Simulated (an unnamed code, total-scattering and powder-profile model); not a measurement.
## The PDF of NiSn5

Space group Cmmm (no. 65), a = 3.1910 Å, b = 17.8273 Å, c = 5.1105 Å.

| site | atom | x | y | z |
| --- | --- | --- | --- | --- |
| 4j | Sn | 1/2 | 0.1187 | 1/2 |
| 4i | Sn | 0 | 0.8270 | 0 |
| 2b | Sn | 1/2 | 0 | 0 |
| 2d | Ni | 0 | 0 | 1/2 |

A made-up structure: cell and coordinates come from a PBEsol relaxation of a made-up starting structure.

Simulated PDF in the usual small-box form: Gaussian pair peaks weighted by bi bj/⟨b⟩² (atomic numbers for X-rays), the baseline −4πρ₀r, resolution damping and a Fourier cut at Qmax. Settings: neutron weights, Uiso Sn 0.0069, Ni 0.0099 Å², Qmax 40 Å⁻¹, Qdamp 0.02 Å⁻¹, Qbroad 0.017 Å⁻¹, δ₂ 2 Å², r up to 20.0 Å.

Q: Where are the maxima of G(r), and which pairs make the first ones?

| maximum (Å) | G (Å⁻²) | heaviest pairs near it |
| --- | --- | --- |
| 2.65 | 1.1 | Sn–Ni 2.651 Å, 0.8 per Sn on average |
| 3.17 | 5.2 | Sn–Sn 3.164 to 3.191 Å, 6 per Sn on average; Ni–Ni 3.191 Å, 2 per Ni on average |
| 4.00 | -0.6 | Sn–Ni 4.005 Å, 0.8 per Sn on average |

Weights bi bj/⟨b⟩² an atom pair: Sn–Sn 0.81, Sn–Ni 1.35, Ni–Ni 2.23.

Further pairs under 3.3 Å, not among the heaviest above: Sn–Ni 3.012 Å, 0.8 per Sn.

Maxima of clear prominence from the shortest distance on, r in Å (G in Å⁻²): 2.65 (1.1), 3.17 (5.2), 4.00 (-0.6), 4.57 (0.0), 5.15 (2.0), 5.51 (1.7), 6.02 (1.9), 6.58 (-0.4), 7.49 (2.0), 8.42 (1.5), 9.06 (1.5), 10.45 (3.7), 11.40 (1.9), 12.75 (1.7), 13.63 (1.5), 14.56 (0.6), 15.25 (2.7), 16.31 (2.1), 17.76 (4.2), 18.47 (0.8), 19.26 (0.4), 19.68 (1.3).

| r (Å) | G (Å⁻²) |
| --- | --- |
| 0.90 | -0.47 |
| 1.20 | -0.62 |
| 1.35 | -0.70 |
| 1.65 | -0.85 |
| 1.80 | -0.93 |
| 2.10 | -1.09 |
| 2.25 | -1.16 |
| 2.55 | 0.29 |
| 2.85 | -0.18 |
| 3.00 | 2.01 |
| 3.30 | 2.80 |
| 3.45 | 0.17 |
| 3.75 | -1.74 |
| 4.05 | -0.67 |
| 4.20 | -1.53 |
| 4.50 | -0.37 |
| 4.65 | -0.47 |
| 4.95 | -0.64 |
| 5.10 | 1.79 |
| 5.40 | 1.06 |
| 5.70 | 0.73 |
| 5.85 | 0.62 |
| 6.15 | 0.60 |
| 6.30 | -1.15 |
| 6.60 | -0.44 |
| 6.75 | -1.64 |
| 7.05 | -2.25 |
| 7.35 | 0.84 |
| 7.50 | 2.02 |
| 7.80 | 0.47 |
| 7.95 | 0.26 |
| 8.25 | 0.42 |
| 8.55 | 0.72 |
| 8.70 | -0.92 |
| 9.00 | 1.17 |
| 9.15 | 0.74 |
| 9.45 | -2.71 |
| 9.60 | -2.24 |
| 9.90 | -0.62 |
| 10.20 | 1.69 |
| 10.35 | 3.17 |
| 10.65 | 2.91 |
| 10.80 | 0.84 |
| 11.10 | -2.24 |
| 11.40 | 1.85 |
| 11.55 | 0.13 |
| 11.85 | -3.08 |
| 12.00 | -1.80 |
| 12.30 | 0.03 |
| 12.45 | 0.48 |
| 12.75 | 1.75 |
| 13.05 | 0.65 |
| 13.20 | 0.30 |
| 13.50 | 1.12 |
| 13.65 | 1.46 |
| 13.95 | -2.23 |
| 14.10 | -2.91 |
| 14.40 | -0.29 |
| 14.70 | -0.45 |
| 14.85 | -1.92 |
| 15.15 | 2.04 |
| 15.30 | 2.53 |
| 15.60 | 1.30 |
| 15.90 | -1.18 |
| 16.05 | -1.71 |
| 16.35 | 1.92 |
| 16.50 | -0.60 |
| 16.80 | -1.59 |
| 16.95 | -1.73 |
| 17.25 | -2.46 |

The run (unnamed code, cell relaxation, PBEsol, spin-polarised, NiSn5, 6 atoms, k-mesh 5×8×8, cutoff 420 eV) took 9.6 min on 4 threads of Arm Neoverse V1, shared host.

[A formula made up here can match a known compound.]
